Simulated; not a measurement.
# The hydrogen on a lattice site H_N in GaN (F-43m) at charge −1

One charge state (−1) of a hydrogen on a lattice site in GaN (F-43m), run in a cell of 54 host atoms with 1 N taken out and 1 H put in.

Method: plane-wave PAW DFT, r2SCAN; relaxation of all atoms of a supercell at fixed charge in a uniform background; PAW set soft_1.

### 1. Starting point

The cell holds 54 atoms: 27 Ga, 26 N and 1 H. Its edges and angles: a = 9.542 Å, b = 9.542 Å, c = 9.542 Å, α = 60.0°, β = 60.0°, γ = 60.0°. It derives from GaN (space group F-43m). Nearest the centre at fractional (0.417, 0.417, 0.417): H28 at 0.00 Å, Ga29 at 1.95 Å, Ga45 at 1.95 Å, Ga33 at 1.95 Å, Ga27 at 1.95 Å, N46 at 3.18 Å, N34 at 3.18 Å, N16 at 3.18 Å. The cell carries charge −1.

As a file:

```xyz
54
Lattice="0.0000 6.7473 6.7473 6.7473 0.0000 6.7473 6.7473 6.7473 0.0000" Properties=species:S:1:pos:R:3 pbc="T T T"
Ga    0.0000    0.0000    0.0000
N     1.1245    1.1245    1.1245
Ga    2.2491    2.2491    0.0000
N     3.3736    3.3736    1.1245
Ga    4.4982    4.4982    0.0000
N     5.6227    5.6227    1.1245
Ga    2.2491    0.0000    2.2491
N     3.3736    1.1245    3.3736
Ga    4.4982    2.2491    2.2491
N     5.6227    3.3736    3.3736
Ga    6.7473    4.4982    2.2491
N     7.8718    5.6227    3.3736
Ga    4.4982    0.0000    4.4982
N     5.6227    1.1245    5.6227
Ga    6.7473    2.2491    4.4982
N     7.8718    3.3736    5.6227
Ga    8.9964    4.4982    4.4982
N    10.1209    5.6227    5.6227
Ga    0.0000    2.2491    2.2491
N     1.1245    3.3736    3.3736
Ga    2.2491    4.4982    2.2491
N     3.3736    5.6227    3.3736
Ga    4.4982    6.7473    2.2491
N     5.6227    7.8718    3.3736
Ga    2.2491    2.2491    4.4982
N     3.3736    3.3736    5.6227
Ga    4.4982    4.4982    4.4982
H     5.6227    5.6227    5.6227
Ga    6.7473    6.7473    4.4982
N     7.8718    7.8718    5.6227
Ga    4.4982    2.2491    6.7473
N     5.6227    3.3736    7.8718
Ga    6.7473    4.4982    6.7473
N     7.8718    5.6227    7.8718
Ga    8.9964    6.7473    6.7473
N    10.1209    7.8718    7.8718
Ga    0.0000    4.4982    4.4982
N     1.1245    5.6227    5.6227
Ga    2.2491    6.7473    4.4982
N     3.3736    7.8718    5.6227
Ga    4.4982    8.9964    4.4982
N     5.6227   10.1209    5.6227
Ga    2.2491    4.4982    6.7473
N     3.3736    5.6227    7.8718
Ga    4.4982    6.7473    6.7473
N     5.6227    7.8718    7.8718
Ga    6.7473    8.9964    6.7473
N     7.8718   10.1209    7.8718
Ga    4.4982    4.4982    8.9964
N     5.6227    5.6227   10.1209
Ga    6.7473    6.7473    8.9964
N     7.8718    7.8718   10.1209
Ga    8.9964    8.9964    8.9964
N    10.1209   10.1209   10.1209
```

Screening for the image-charge correction: ε∞ = 6.00, ε0 = 10.56, computed on the host (DFPT, PBEsol, on the r2SCAN cell), and a cell off the functional's own equilibrium shifts the ionic part.

The cell's shortest repeat is 9.5 Å.

Spin is on, and the cell's moment is fixed at 1 μB.

### 2. Relaxing the atoms, r2SCAN

Each atom starts 0.05 Å or so off its site in a random direction: a symmetric start keeps its symmetry, and would miss off-centre moves and Jahn–Teller distortions. Forces are taken on a 2×2×2 shifted mesh. The cell holds 1 electron more than the neutral one, with a uniform background that keeps it neutral on the whole. The electron count is odd, so at least one spin is unpaired; this run locks the moment at 1 μB.

The input, qm1_M1.relax/input.yaml:

```yaml
crystal:
  lattice:
    - [0.0, 2.24909694, 2.24909694]
    - [2.24909694, 0.0, 2.24909694]
    - [2.24909694, 2.24909694, 0.0]
  atoms:
    - { symbol: Ga, position: [0.0, 0.0, 0.0] }
    - { symbol: "N", position: [0.25, 0.25, 0.25] }
  supercell: [3, 3, 3]
  defects: [{ substitution: { at: 27, symbol: H } }]
total_charge: -1
basis:
  ecutwfc: 500
  xc_grid: 2
hamiltonian:
  xc: r2scan
  pseudopotentials: { kind: paw, paw: { folder: soft_1 } }
kpoints:
  mp_grid: { grid: [2, 2, 2], shift: [0.5, 0.5, 0.5] }
magnetization:
  spin_polarized: true
  initial_magnetization: 1
  spin_locking: { lock_magnetization: hard }
scf:
  occupations: { method: fixed }
  max_iter: 100
output:
  forces: true
  charged_corrections:
    epsilon: 6.0
    static_epsilon: 10.56
    defect_position: [0.416667, 0.416667, 0.416667]
relax:
  f_tol: 0.02
  max_steps: 60
  random_displacement: { amplitude: 0.05, seed: 7823 }
checkpoint:
  write: "../qm1_M1.relax.run"
  compress: false
  write_wavefunctions: false
  write_every: 100000
```

Started as:

```console
> dft run input.yaml --threads 8 --pin off --max-ram 18841MiB --backend cpu --events-out ev --progress --plain --runs-dir out
```

Numbers of over 12 decimals in the logs are rounded to 6 here.

Output:

```text
[... repeated set-up lines and file paths are left out, and long positions are rounded to six places ...]
Warning: This run holds its total moment fixed (magnetization.spin_locking.lock_magnetization: hard) and mixes its density by anderson or broyden (scf.mixing.algorithm, typed or taken by auto). [...]
Engine: dft, aarch64-unknown-linux-gnu
Pseudopotentials: kind: paw
Pseudopotential: Ga, paw, valence charge 13, recommended cutoff 500 eV (meta_gga), soft_1/Ga.paw
Pseudopotential: N, paw, valence charge 5, recommended cutoff 500 eV (meta_gga), soft_1/N.paw
Pseudopotential: H, paw, valence charge 1, recommended cutoff 500 eV (meta_gga), soft_1/H.paw
Functional definition: r2SCAN
  parameter k0 = 0.174
  parameter k1 = 0.065
  parameter a1 = 4.9479
  exchange = r2scan_x(k0 = k0, k1 = k1, a1 = a1)
  correlation = r2scan_c
Crystal: 54 atoms, lattice volume = 614.353 Å³
Basis set: ecut = 500 eV, 15593 PW (Γ), exchange–correlation on 144×144×144 points (8 copies of the dense FFT grid, shifted against one another)
Bands: 296, of which v1, the nominal top of the filled ones, is band 242 counted from 1 (241 counted from 0)
Symmetry: 1 space group operations
k-points: 4 of 8 (time reversal used)
Non-local potential: Ga, projectors of the file, l = 0: 2, l = 1: 2, l = 2: 3, l = 3: 1
Non-local potential: N, projectors of the file, l = 0: 2, l = 1: 2, l = 2: 1
Non-local potential: H, projectors of the file, l = 0: 2, l = 1: 1
PAW form: soft (Blöchl's): semilocal exchange-correlation on the pseudo side does not see the compensation charge
PAW frozen core: Ga, regenerated for the run's functional (the file was generated under x = pbe(κ = 0.804, μ = 0.219515), c = pbe(β = 0.066725))
PAW frozen core: N, regenerated for the run's functional (the file was generated under x = pbe(κ = 0.804, μ = 0.219515), c = pbe(β = 0.066725))
PAW one-centre angular grid: Ga, 590 points (default); XC on 160 Gauss nodes
PAW one-centre angular grid: N, 302 points (default); XC on 160 Gauss nodes
PAW one-centre angular grid: H, 302 points (default); XC on 160 Gauss nodes
Initial density: superposition of atomic densities (chi_scale 0.1, normalization cell, long waves kept (reshape's long-wave potential 0.24 eV rms))
Starting moments: Σ|m| = 1 μB on 54 of 54 sites
Initial wavefunctions: pseudopotential atomic-orbital guess
Functional: x = r2scan, c = r2scan; τ floored in thin density (d = 2e-4 eV/Å³)
SCF iter   1: F=—  HF=-112384.567425 eV  |F-HF|=—  |Δ(HF+E_count)|=         —  Δρ=5.41e-2 (↑5.22e-2 ↓5.41e-2)  dr2=6.00e1  dr2_τ=1.83e0  dr2_m=5.66e-2  M=1.000 μB ∫|m|=1.053 μB  β_m=1.20  ethr=3.10e-3  ⟨swp⟩=4.0  Hψ=6250  notcnv=0  defer=396
preconditioner: auto → Resta (q_TF=auto, 2.621 Å⁻¹)  ε∞=4.5  [insulator: Δε(μ)=0.003 eV  Ē_g=17.636 eV  n_scr=168 (ndim 8)  ℏωp=32.9 eV  f_vac=0.000  ε∞_Penn≈4.5]
spin=Collinear: Resta preconditioning applied to the charge; magnetization (m = ρ↑ − ρ↓) channel mixes plain (no charge-response kernel on spin).
SCF iter   2: F=—  HF=-112375.698300 eV  |F-HF|=—  |Δ(HF+E_count)|=    8.87e0  Δρ=3.42e-2 (↑3.42e-2 ↓3.38e-2)  dr2=2.18e1  dr2_τ=8.79e-2  dr2_m=5.34e-3  M=1.000 μB ∫|m|=1.296 μB  β_m=1.20  ethr=3.10e-3  ⟨swp⟩=2.0  Hψ=4168  notcnv=0  defer=410  κ⁻¹=1.0e0(r=1)
SCF iter   3: F=—  HF=-112374.260559 eV  |F-HF|=—  |Δ(HF+E_count)|=    1.44e0  Δρ=1.64e-2 (↑1.59e-2 ↓1.64e-2)  dr2=3.74e0  dr2_τ=2.04e-2  dr2_m=2.00e-3  M=1.000 μB ∫|m|=1.536 μB  β_m=1.20  ethr=3.10e-3  ⟨swp⟩=2.0  Hψ=3909  notcnv=0  defer=410  κ⁻¹=8.1e-2(r=2)
SCF iter   4: F=—  HF=-112374.337240 eV  |F-HF|=—  |Δ(HF+E_count)|=   7.67e-2  Δρ=8.92e-3 (↑8.92e-3 ↓8.77e-3)  dr2=1.09e0  dr2_τ=1.03e-2  dr2_m=6.30e-4  M=1.000 μB ∫|m|=1.520 μB  β_m=1.20  ethr=7.75e-4  ⟨swp⟩=2.0  Hψ=2633  notcnv=0  defer=419  κ⁻¹=1.2e-2(r=3)
SCF iter   5: F=—  HF=-112374.309247 eV  |F-HF|=—  |Δ(HF+E_count)|=   2.80e-2  Δρ=2.12e-3 (↑2.12e-3 ↓1.81e-3)  dr2=8.08e-2  dr2_τ=4.64e-4  dr2_m=9.11e-4  M=1.000 μB ∫|m|=1.375 μB  β_m=1.20  ethr=2.26e-4  ⟨swp⟩=2.0  Hψ=3245  notcnv=0  defer=419  κ⁻¹=3.6e-4(r=4)
SCF iter   6: F=—  HF=-112374.334328 eV  |F-HF|=—  |Δ(HF+E_count)|=   2.51e-2  Δρ=1.40e-3 (↑1.28e-3 ↓1.40e-3)  dr2=3.54e-2  dr2_τ=1.74e-4  dr2_m=4.31e-4  M=1.000 μB ∫|m|=1.314 μB  β_m=1.20  ethr=1.67e-5  ⟨swp⟩=3.0  Hψ=2644  notcnv=0  defer=420  κ⁻¹=3.2e-4(r=5)
SCF iter   7: F=—  HF=-112374.350184 eV  |F-HF|=—  |Δ(HF+E_count)|=   1.59e-2  Δρ=5.83e-4 (↑5.83e-4 ↓5.40e-4)  dr2=5.83e-3  dr2_τ=2.53e-5  dr2_m=9.78e-5  M=1.000 μB ∫|m|=1.226 μB  β_m=1.20  ethr=7.33e-6  ⟨swp⟩=3.0  Hψ=3901  notcnv=0  defer=420  κ⁻¹=5.4e-5(r=6)
SCF iter   8: F=—  HF=-112374.351301 eV  |F-HF|=—  |Δ(HF+E_count)|=   1.12e-3  Δρ=3.59e-4 (↑3.29e-4 ↓3.59e-4)  dr2=1.71e-3  dr2_τ=7.41e-6  dr2_m=2.22e-5  M=1.000 μB ∫|m|=1.210 μB  β_m=1.20  ethr=1.21e-6  ⟨swp⟩=2.0  Hψ=3155  notcnv=0  defer=420  κ⁻¹=1.7e-5(r=7)
SCF iter   9: F=—  HF=-112374.351686 eV  |F-HF|=—  |Δ(HF+E_count)|=   3.85e-4  Δρ=1.45e-4 (↑1.45e-4 ↓1.33e-4)  dr2=4.52e-4  dr2_τ=2.19e-6  dr2_m=1.74e-5  M=1.000 μB ∫|m|=1.224 μB  β_m=1.20  ethr=3.55e-7  ⟨swp⟩=2.0  Hψ=2949  notcnv=0  defer=420  κ⁻¹=9.3e-6(r=8)
SCF iter  10: F=—  HF=-112374.351868 eV  |F-HF|=—  |Δ(HF+E_count)|=   1.82e-4  Δρ=1.15e-4 (↑1.15e-4 ↓7.99e-5)  dr2=2.27e-4  dr2_τ=8.53e-7  dr2_m=1.15e-5  M=1.000 μB ∫|m|=1.246 μB  β_m=1.20  ethr=9.37e-8  ⟨swp⟩=2.8  Hψ=3961  notcnv=0  defer=420  κ⁻¹=1.8e-6(r=8)
SCF iter  11: F=—  HF=-112374.351959 eV  |F-HF|=—  |Δ(HF+E_count)|=   9.11e-5  Δρ=1.00e-4 (↑1.00e-4 ↓6.60e-5)  dr2=1.86e-4  dr2_τ=5.47e-7  dr2_m=7.17e-6  M=1.000 μB ∫|m|=1.261 μB  β_m=1.20  ethr=4.69e-8  ⟨swp⟩=3.0  Hψ=4267  notcnv=0  defer=420  κ⁻¹=4.0e-6(r=8)
SCF iter  12: F=—  HF=-112374.351994 eV  |F-HF|=—  |Δ(HF+E_count)|=   3.51e-5  Δρ=8.58e-5 (↑8.58e-5 ↓6.80e-5)  dr2=1.23e-4  dr2_τ=3.49e-7  dr2_m=2.47e-6  M=1.000 μB ∫|m|=1.279 μB  β_m=1.20  ethr=3.85e-8  ⟨swp⟩=3.0  Hψ=4520  notcnv=0  defer=420  κ⁻¹=3.1e-6(r=8)
SCF iter  13: F=—  HF=-112374.352001 eV  |F-HF|=—  |Δ(HF+E_count)|=   6.75e-6  Δρ=4.59e-5 (↑4.59e-5 ↓4.58e-5)  dr2=2.46e-5  dr2_τ=1.17e-7  dr2_m=9.31e-7  M=1.000 μB ∫|m|=1.302 μB  β_m=1.20  ethr=2.55e-8  ⟨swp⟩=3.0  Hψ=4561  notcnv=0  defer=420  κ⁻¹=4.0e-5(r=8)
SCF iter  14: F=—  HF=-112374.352013 eV  |F-HF|=—  |Δ(HF+E_count)|=   1.14e-5  Δρ=1.96e-5 (↑1.96e-5 ↓1.59e-5)  dr2=4.52e-6  dr2_τ=2.99e-8  dr2_m=4.02e-7  M=1.000 μB ∫|m|=1.295 μB  β_m=1.20  ethr=2.07e-9  ⟨swp⟩=4.0  Hψ=6908  notcnv=0  κ⁻¹=5.8e-5(r=8)
[...]
SCF iter   4: F=—  HF=-112376.800856 eV  |F-HF|=—  |Δ(HF+E_count)|=   7.92e-5  Δρ=6.00e-5 (↑6.00e-5 ↓6.00e-5)  dr2=7.21e-5  dr2_τ=4.13e-7  dr2_m=7.45e-7  M=1.000 μB ∫|m|=1.144 μB  β_m=1.20  ethr=1.28e-7  ⟨swp⟩=2.0  Hψ=3743  notcnv=0  defer=409  κ⁻¹=8.1e-3(r=3)
SCF iter   5: F=—  HF=-112376.800864 eV  |F-HF|=—  |Δ(HF+E_count)|=   7.78e-6  Δρ=3.27e-5 (↑3.27e-5 ↓3.05e-5)  dr2=2.26e-5  dr2_τ=7.94e-8  dr2_m=2.08e-7  M=1.000 μB ∫|m|=1.145 μB  β_m=1.20  ethr=1.49e-8  ⟨swp⟩=2.0  Hψ=3311  notcnv=0  defer=397  κ⁻¹=2.6e-3(r=4)
SCF iter   6: F=—  HF=-112376.800874 eV  |F-HF|=—  |Δ(HF+E_count)|=   9.68e-6  Δρ=2.08e-5 (↑1.94e-5 ↓2.08e-5)  dr2=8.42e-6  dr2_τ=2.92e-8  dr2_m=8.09e-8  M=1.000 μB ∫|m|=1.145 μB  β_m=1.20  ethr=4.68e-9  ⟨swp⟩=2.0  Hψ=2644  notcnv=0  defer=397  κ⁻¹=6.5e-4(r=5)
SCF iter   7: F=—  HF=-112376.800875 eV  |F-HF|=—  |Δ(HF+E_count)|=   1.71e-6  Δρ=7.78e-6 (↑7.78e-6 ↓6.19e-6)  dr2=9.64e-7  dr2_τ=3.82e-9  dr2_m=2.13e-8  M=1.000 μB ∫|m|=1.145 μB  β_m=1.20  ethr=1.74e-9  ⟨swp⟩=2.0  Hψ=3740  notcnv=0  defer=397  κ⁻¹=1.4e-4(r=6)
SCF iter   8: F=—  HF=-112376.800875 eV  |F-HF|=—  |Δ(HF+E_count)|=   1.14e-7  Δρ=3.48e-6 (↑3.40e-6 ↓3.48e-6)  dr2=2.75e-7  dr2_τ=1.05e-9  dr2_m=1.54e-9  M=1.000 μB ∫|m|=1.145 μB  β_m=1.20  ethr=2.00e-10  ⟨swp⟩=2.0  Hψ=3305  notcnv=0  defer=397  κ⁻¹=3.7e-5(r=7)
SCF iter   9: F=—  HF=-112376.800876 eV  |F-HF|=—  |Δ(HF+E_count)|=   3.69e-7  Δρ=1.84e-6 (↑1.82e-6 ↓1.84e-6)  dr2=7.21e-8  dr2_τ=2.88e-10  dr2_m=6.68e-10  M=1.000 μB ∫|m|=1.145 μB  β_m=1.20  ethr=2.07e-11  ⟨swp⟩=4.0  Hψ=6276  notcnv=0  κ⁻¹=4.4e-6(r=8)
SCF iter  10: F=-112376.800876 eV  HF=-112376.800876 eV  |F-HF|=9.52e-9  |Δ(HF+E_count)|=   1.27e-7  Δρ=8.42e-7 (↑8.26e-7 ↓8.42e-7)  dr2=1.55e-8  dr2_τ=7.40e-11  dr2_m=1.50e-10  M=1.000 μB ∫|m|=1.145 μB  ethr=1.49e-11  ⟨swp⟩=3.1  Hψ=6181  notcnv=0
SCF 13 converged in 10 iterations: F = -112376.800876 eV  dr2 = 1.55e-8
relax step  13: F+E_penalty+E_count = -112376.80087590 eV  Δ(F+E_penalty+E_count) = -5.278e-4 eV  max|allowed force component| = 9.400e-3 eV/Å  Δτ_max = 0.0105 Å  (10 SCF iters, accepted)
NSCF: frozen V_eff on 4 k-points
the band table was solved once a step of the walk had ended and its energy, with any forces and stress, was formed, with the checks that follow a solve (9174 applications of the Hamiltonian). They found nothing against the state; [...]
iter 1 solved again at ethr=3.19e-12 eV; its pass at ethr=3.10e-3 eV (dr2=1.54e-8 eV) is discarded
SCF iter   1: F=—  HF=-112376.800876 eV  |F-HF|=—  |Δ(HF+E_count)|=         —  Δρ=8.42e-7 (↑8.26e-7 ↓8.42e-7)  dr2=1.54e-8  dr2_τ=7.40e-11  dr2_m=1.50e-10  M=1.000 μB ∫|m|=1.145 μB  β_m=1.20  ethr=3.19e-12  ⟨swp⟩=2.1  Hψ=8524  notcnv=0
SCF iter   2: F=-112376.800876 eV  HF=-112376.800876 eV  |F-HF|=5.69e-9  |Δ(HF+E_count)|=   5.63e-9  Δρ=6.28e-7 (↑6.17e-7 ↓6.28e-7)  dr2=9.37e-9  dr2_τ=3.35e-11  dr2_m=4.96e-12  M=1.000 μB ∫|m|=1.145 μB  ethr=3.19e-12  ⟨swp⟩=2.0  Hψ=4332  notcnv=0
SCF 14 converged in 2 iterations: F = -112376.800876 eV  dr2 = 9.37e-9
NSCF: frozen V_eff on 4 k-points
the band table was solved once a step of the walk had ended and its energy, with any forces and stress, was formed, with the checks that follow a solve (7043 applications of the Hamiltonian). They found nothing against the state; [...]
SCF converged after 2 iterations
Stability not checked: this state was not tested for a lower state beside it, because the mixer in use, unlike msr1, does not test its closes by its own steps (another_mixer; see scf.mixing.algorithm and scf.lower_state_search)
Magnetization: 1.0000 μB (242.0000 up, 241.0000 down)
Absolute magnetization: 1.1382 μB (∫|ρ↑−ρ↓|, with the PAW one-centre terms)
Spin contamination: 0.0080 ħ² per cell (⟨S²⟩ above its minimum at these occupations)
Per-site moments (μB) at R_I (Å): [(0.000260228, 0.803051), (0.00229232, 0.801782), (0.0051134, 0.798521), [... 51 left out ...]
Free energy (F): -112376.800876 eV
Harris-Foulkes:  -112376.800876 eV  (|F-HF|=5.69e-9)
Internal energy: -112376.800876 eV  (E = F + TS)
E sigma→0 (E₀):  -112376.800876 eV
Fermi energy:    12.055047 (↑ 12.055047, ↓ 10.512222) eV
--- Per-component energies (eV) ---
  E_band       = -460.106124
  E_kinetic    = 6394.088342
  E_local      = -38165.071082  (includes V_loc(G=0)·N_el)
  E_nonlocal   = -1471.735696
  E_hartree    = 24235.843356
  E_xc         = -3090.037958
  E_vxc        = -3727.421457  (∫ρ·V_xc dr)
  E_paw        = -57677.260856  (= ΣΔE_a)
  E_vpaw       = -12165.071719  (= ΣTr[D̂ρ^β])
  E_aug_tail   = 0.000451  (compensation charges beyond the density's cutoff)
  E_vtau       = 203.417593  (kinetic-family band-sum trace: ∫τ·v_τ [+ j·A + Jᵃ·Aᵃ] dr)
  E_ewald      = -42584.225985
  E_core_change = -18.401449  (= ΣΔE_core)
  E_smearing   = -0.000000  (= −TS)
  E_closure    = 0.000000  (closes the sum)
  E_deformation_potential = -17.958887  (in the stress; not in F)
  Σ components = -112376.800876   (vs F -112376.800876, Δ=0.00e0)
--- Forces (eV/Å), atoms counted from 1 ---
  atom   1  Ga     0.00092418    -0.00263278    -0.00076503
  atom   2  N     -0.00304700    -0.00044253     0.00004938
  [... 9 atoms left out ...]
  atom  12  N      0.00083626    -0.00267740    -0.00183306
  [... 3 atoms left out ...]
  atom  16  N     -0.00299906     0.00045050    -0.00045179
  [... 10 atoms left out ...]
  atom  27  Ga    -0.00708549     0.00042917    -0.00426605
  atom  28  H      0.00070235     0.00252487     0.00732578
  atom  29  Ga     0.00639246    -0.00189233    -0.00575582
  atom  30  N     -0.00224133     0.00167639    -0.00274266
  [... 2 atoms left out ...]
  atom  33  Ga    -0.00374091     0.00304779     0.00049726
  atom  34  N      0.00939210     0.00002787     0.00256336
  [... 10 atoms left out ...]
  atom  45  Ga    -0.00157798    -0.00858876     0.00048028
  atom  46  N     -0.00141788     0.00830556     0.00126945
  [... 8 atoms left out ...]
  max |Σ_I F_I| component: 5.44e-3 eV/Å
--- Charged-cell corrections in eV (Makov–Payne, q = -1.000 e, ε = 10.560) ---
  F (periodic)     = -112376.800876  (uncorrected; the corrections below are reported, never added to it)
  E_corr1          = +0.231646  (monopole, q²α_M/2εL)
  F Makov-Payne    = -112376.569230  (F + E_corr1; no measured alignment; for a localised charge, not one spread in a band: unchecked)
  no potential alignment in this run, which stands beside a crystal: run the host's input off dft write-host-input, and read the two finished runs by dft place-levels (neither reads a slab, a wire or a sheet, whose cell leaves a vacuum)
--- Band table (eV; the first three rows and the last of 8) ---
  k-point 0 ↑: bands = ["-7.3592", "-6.8981", "-6.7250", "-6.7060", [... 288 left out ...] "19.0922", "19.1645", "19.2243", "19.5533"]
  k-point 1 ↑: bands = ["-7.1796", "-7.0184", "-6.8880", "-6.7935", [... 288 left out ...] "18.8386", "18.8846", "19.0098", "19.1749"]
  [... further k-points left out ...]
--- Relaxed structure (13 steps of the walk, 12 accepted, 0 SCFs on fresh bases) ---
  F+E_penalty+E_count = -112376.80087590 eV   max|allowed force component| = 9.400e-3 eV/Å
  atoms:
    - { symbol: Ga, position: [-0.002170, -0.001619, 0.002515] }
    - { symbol: N, position: [0.082027, 0.082721, 0.084231] }
    [... 9 atoms left out ...]
    - { symbol: N, position: [0.075621, 0.416905, 0.751990] }
    [... 3 atoms left out ...]
    - { symbol: N, position: [0.079296, 0.751656, 0.417790] }
    [... 10 atoms left out ...]
    - { symbol: Ga, position: [0.339510, 0.327549, 0.358231] }
    - { symbol: H, position: [0.509214, 0.507782, 0.324013] }
    - { symbol: Ga, position: [0.326755, 0.341159, 0.640796] }
    - { symbol: N, position: [0.413148, 0.413973, 0.745181] }
    [... 2 atoms left out ...]
    - { symbol: Ga, position: [0.330940, 0.672857, 0.338390] }
    - { symbol: N, position: [0.414629, 0.757115, 0.420358] }
    [... 10 atoms left out ...]
    - { symbol: Ga, position: [0.674383, 0.331972, 0.323668] }
    - { symbol: N, position: [0.754477, 0.412086, 0.417609] }
    [... 8 atoms left out ...]
```

Elapsed: 12 min, on 8 threads of Arm Neoverse V2, shared host; peak memory 8.6 GiB; 84 min of CPU time.

The steps of the relaxation:

| step | energy less that of the first step (eV) | largest force component (eV/Å) |
| --- | --- | --- |
| 1 | 0.0000 | 1.6012 |
| 2 | -0.9035 | 0.8601 |
| 3 | -1.3009 | 0.5361 |
| 4 | -1.5364 | 0.8742 |
| 5 | -1.8545 | 1.1258 |
| 6 | -2.1443 | 0.6630 |
| 7 | -2.3584 | 0.2407 |
| 8 | -2.4251 | 0.1598 |
| 9 | -2.4420 | 0.1279 |
| 10 | -2.4463 | 0.0618 |
| 11 | -2.4483 | 0.0353 |
| 12 | -2.4463 | 0.0979 |
| 13 | -2.4489 | 0.0094 |

Relaxation step 12 was tried and not accepted.

The atoms that moved most (Å, from the sites as typed, ahead of the random displacement, the mean shift of all atoms taken out):

| atom | dx | dy | dz | length |
| --- | --- | --- | --- | --- |
| H28 | -0.013 | 0.001 | 1.236 | 1.236 |
| Ga29 | -0.124 | -0.217 | 0.005 | 0.250 |
| Ga27 | 0.127 | 0.211 | 0.000 | 0.246 |
| N26 | 0.054 | 0.057 | -0.045 | 0.090 |
| N30 | -0.053 | -0.055 | -0.045 | 0.088 |
| Ga45 | -0.077 | -0.012 | 0.040 | 0.087 |
| N44 | -0.078 | -0.011 | 0.037 | 0.087 |
| Ga33 | 0.074 | 0.020 | 0.023 | 0.079 |

The largest force component ends at 0.0094 eV/Å, within the tolerance of 0.02 eV/Å. The energy fell by 2.45 eV, counted from the randomly displaced start.

Neighbours of H28 at the end:

| atom | distance (Å) |
| --- | --- |
| Ga45 | 1.629 |
| Ga33 | 1.642 |
| N32 | 2.494 |
| N46 | 2.499 |
| N44 | 2.541 |
| N34 | 2.555 |
| Ga49 | 2.624 |
| Ga51 | 2.635 |

### 3. Summary of results

```json
{
 "charge": "−1",
 "total moment": "1.00 μB, locked in the input",
 "energy gained in the first finished relaxation of this state as set up": "2.45 eV, from the randomly displaced start",
 "largest displacement from the ideal sites": "1.24 Å",
 "neighbours of H28": "Ga 1.63, Ga 1.64, N 2.49, N 2.50, N 2.54, N 2.56 Å",
 "move of H28 off its site": "1.24 Å"
}
```

At charge −1 the cell relaxes by 2.45 eV from its start (a figure that depends in part on that start) in its first finished relaxation; after the last one (r2SCAN) atoms stand up to 1.24 Å from the ideal sites. The energy fell by 2.449 eV from the randomly displaced start; against the sites as typed, H28 ends farthest off, by 1.24 Å, once the mean shift is taken out. H28 ends 1.24 Å from where it was put, so the defect's name tells the start alone. The character of the states at the filling edge was not obtained, because no run with that analysis finished for this charge. Limits: r2SCAN makes the gap too small and tends to spread out bound carriers.

[Logs are printed without paths, hosts, clocks, repeated set-up lines and the standing remarks that a program may print on its own settings, such as how far it seeks lower states.]

[Hosts, paths, dates, database ids (printed as entryN), source tags and the programs' standing remarks are cut or masked in the printed files.]

[A defect's name tells the site on which it was built; relaxed atoms can leave that site.]

[For some hosts the program warned that the k-mesh of the response run may be too coarse for force constants and the static dielectric constant; such warnings are not shown here.]
